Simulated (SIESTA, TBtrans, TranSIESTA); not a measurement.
## 4 layers of CaO(001) between Ta(100) leads: electron transport

Aim: the current through 4 layers of CaO(001) between Ta(100) leads as the bias grows, with the potential solved under bias. The current runs along the third cell vector; the first and last atoms are layers of the leads.

Program: SIESTA 5.4.2, TranSIESTA 5.4.2 and TBtrans 5.4.2. Level of theory: PBE, numerical atomic orbitals (DZP), PseudoDojo norm-conserving files converted to PSML; Green functions with half-infinite leads, in the first sound run; inputs show where later runs differ. Results are calculated unless marked as measured.

## (1) The starting structure

The cell holds 20 atoms: 12 Ta, 4 O and 4 Ca. Cell: a = 3.320 Å, b = 3.320 Å, c = 29.980 Å, α = 90.0°, β = 90.0°, γ = 90.0°. Regions: left electrode layer, 4 atoms (4 Ta); scattering region, 12 atoms (4 Ta, 4 O and 4 Ca); right electrode layer, 4 atoms (4 Ta). The structure's axis is c.

Coordinates:

```xyz
20
Lattice="3.3200 0.0000 0.0000 0.0000 3.3200 0.0000 0.0000 0.0000 29.9800" Properties=species:S:1:pos:R:3 pbc="T T T"
Ta    0.0000    0.0000    0.8300
Ta    1.6600    1.6600    2.4900
Ta    0.0000    0.0000    4.1500
Ta    1.6600    1.6600    5.8100
Ta    0.0000    0.0000    7.4700
Ta    1.6600    1.6600    9.1300
O     1.6600    1.6600   11.3300
Ca    0.0000    0.0000   11.3300
O     0.0000    0.0000   13.7700
Ca    1.6600    1.6600   13.7700
O     1.6600    1.6600   16.2100
Ca    0.0000    0.0000   16.2100
O     0.0000    0.0000   18.6500
Ca    1.6600    1.6600   18.6500
Ta    0.0000    0.0000   20.8500
Ta    1.6600    1.6600   22.5100
Ta    0.0000    0.0000   24.1700
Ta    1.6600    1.6600   25.8300
Ta    0.0000    0.0000   27.4900
Ta    1.6600    1.6600   29.1500
```

## (2) One principal layer of the lead

First the electrode alone: a periodic run of one principal layer, saved for the self-energies. Its Fermi level is the reference for all that follows.

Contents of ELEC.fdf:

```
SystemLabel ELEC
NumberOfAtoms 4
NumberOfSpecies 3
%block ChemicalSpeciesLabel
  1 73 Ta
  2 8 O
  3 20 Ca
%endblock ChemicalSpeciesLabel
LatticeConstant 1.0 Ang
%block LatticeVectors
  3.320000 0.000000 0.000000
  0.000000 3.320000 0.000000
  0.000000 0.000000 6.640000
%endblock LatticeVectors
AtomicCoordinatesFormat Ang
%block AtomicCoordinatesAndAtomicSpecies
  0.000000 0.000000 0.830000 1
  1.660000 1.660000 2.490000 1
  0.000000 0.000000 4.150000 1
  1.660000 1.660000 5.810000 1
%endblock AtomicCoordinatesAndAtomicSpecies
XC.Functional GGA
XC.Authors PBE
PAO.BasisSize DZP
PAO.EnergyShift 0.01 Ry
PAO.SplitNorm 0.15
Mesh.Cutoff 300 Ry
ElectronicTemperature 300 K
Spin non-polarized
MaxSCFIterations 200
SCF.MustConverge true
SCF.DM.Tolerance 0.0001
SCF.H.Tolerance 0.001 eV
SCF.Mixer.Method Pulay
SCF.Mixer.Weight 0.05
SCF.Mixer.History 10
WriteMullikenPop 1
%block kgrid.MonkhorstPack
  8 0 0 0.0
  0 8 0 0.0
  0 0 14 0.0
%endblock kgrid.MonkhorstPack
Diag.ParallelOverK true
TS.HS.Save true
TS.DE.Save true
```

Started as:

```console
OMP_NUM_THREADS=1 mpirun -n 4 siesta ELEC.fdf > main.lead.out
```

What it wrote:

```text
[set-up: chosen lines alone; mixer, timer, moment and ruler lines and repeats of a warning are left out throughout]
                           *  WELCOME TO SIESTA  *
reinit: Reading from file ELEC.fdf
reinit: System Label: ELEC
Semicore shell(s) with  8 electrons included in the valence for Ta
Semicore shell(s) with  8 electrons included in the valence for Ca
%block PAO.Basis                 # Define Basis set
# WARNING: This information might be incomplete!
Ta                    5                    # Species label, number of l-shells
 n=5   0   1                         # n, l, Nzeta
   2.856
   1.000
 n=6   0   2                         # n, l, Nzeta
   6.776      5.012
   1.000      1.000
 n=5   1   1                         # n, l, Nzeta
   3.407
   1.000
 n=6   1   1                         # n, l, Nzeta
   6.776
   1.000
 n=5   2   2                         # n, l, Nzeta
   6.057      4.231
   1.000      1.000
O                     2                    # Species label, number of l-shells
 n=2   0   2                         # n, l, Nzeta
   3.532      2.299
   1.000      1.000
 n=2   1   2 P   1                   # n, l, Nzeta, Polarization, NzetaPol
   4.300      2.782
   1.000      1.000
Ca                    4                    # Species label, number of l-shells
 n=3   0   1                         # n, l, Nzeta
   3.189
   1.000
 n=4   0   2                         # n, l, Nzeta
   8.412      6.393
   1.000      1.000
 n=3   1   1                         # n, l, Nzeta
   3.626
   1.000
 n=4   1   1                         # n, l, Nzeta
   8.412
   1.000
%endblock PAO.Basis
siesta: System type = bulk
initatomlists: Number of atoms, orbitals, and projectors:      4    76   128
redata: Spin configuration                          = none
redata: Mesh Cutoff                                 =   300.0000 Ry
redata: Max. number of SCF Iter                     =      200
Total number of electrons:    52.000000
siesta: k-grid: Number of k-points = 488
Attempting to read DM from file... Failed...
InitMesh: MESH = 36 x 36 x 72 = 93312
InitMesh: Mesh cutoff (required, used) =   300.000   324.961 Ry
[...]
iscf     Eharris(eV)        E_KS(eV)     FreeEng(eV)     dDmax    Ef(eV) dHmax(eV)
   scf:    1    -7079.882229    -7080.986430    -7080.995951  0.721360 -2.813639  5.249567
   scf:    2    -7081.614792    -7081.302763    -7081.312344  0.018899 -2.862036  4.854755
   scf:    3    -7084.345432    -7083.163192    -7083.175221  0.196154 -3.539033  0.037239
   scf:    4    -7083.164395    -7083.163971    -7083.176014  0.003818 -3.524208  0.073413
   scf:    5    -7083.165109    -7083.164562    -7083.176631  0.010390 -3.538685  0.011110
   scf:    6    -7083.164573    -7083.164568    -7083.176637  0.000229 -3.539358  0.008370
   scf:    7    -7083.164569    -7083.164569    -7083.176640  0.001043 -3.542762  0.001549
mix: Pulay -- inversion failed, > SVD [rank/size] 3 / 6
   scf:    8    -7083.164570    -7083.164570    -7083.176641  0.000106 -3.542356  0.000254
   scf:    9    -7083.164570    -7083.164570    -7083.176641  0.000009 -3.542322  0.000135
SCF Convergence by DM+H criterion
max |DM_out - DM_in|         :     0.0000092798
max |H_out - H_in|      (eV) :     0.0001352086
SCF cycle converged after 9 iterations
[...]
siesta: E_KS(eV) =            -7083.1646
[...]
Max    0.000000    constrained
[...]
siesta: Final energy (eV):
siesta:  Band Struct. =   -1572.855929
siesta:       Kinetic =    1859.616721
siesta:       Hartree =     801.902644
siesta:         Edftu =       0.000000
siesta:       Eso     =       0.000000
siesta:    Ext. field =       0.000000
siesta:         Exch. =   -1497.572097
siesta:         Corr. =    -111.235603
siesta:     Bulk bias =       0.000000
siesta:   Exch.-corr. =   -1608.807700
siesta:  Ion-electron =   -3929.164748
siesta:       Ion-ion =   -4206.711487
siesta:       Ekinion =       0.000000
siesta: D3 dispersion =       0.000000
siesta:         Total =   -7083.164570
siesta:         Fermi =      -3.542322
[...]
WARNING: BASIS_ENTHALPY and BASIS_HARRIS_ENTHALPY files are deprecated. They will be removed in future releases.
[...]
Mulliken Atomic Populations:
Atom #   charge [q] valence [e]  Species
     1    -0.000000   13.000000  Ta
     2    -0.000000   13.000000  Ta
     3     0.000000   13.000000  Ta
     4     0.000000   13.000000  Ta
--------------------
 Total     0.000000
[...]
Job completed
Job completed
```

Elapsed: 15 s, on 4 MPI ranks of Arm Neoverse V1, shared host; peak memory 0.76 GiB.

Numbers from this step:

```
free energy                                    : -7083.1766 eV
Fermi energy                                   : -3.542 eV
orbitals                                       : 76
largest coupling past the next principal layer : 0 eV
```

SIESTA lists orbital radii in bohr. The longest on the lead's atoms, 6.78 bohr, is 3.59 Å, so two such orbitals overlap up to 7.17 Å; the nearest atoms of layers two apart are 8.63 Å apart. The projectors of the pseudopotentials let the Hamiltonian reach a little farther than the overlap.

The open system couples each principal layer to its neighbours alone. The stored Hamiltonian has no element past the next layer.

(Continued in part 2 of 3.)

[Logs are printed without paths, hosts, clocks, repeated set-up lines and the standing remarks that a program may print on its own settings, such as how far it seeks lower states.]

[Hosts, paths, dates, database ids (printed as entryN), source tags and the programs' standing remarks are cut or masked in the printed files.]

[The hand estimate by Mott's formula is printed only where it lies within 25 % of the full integral.]
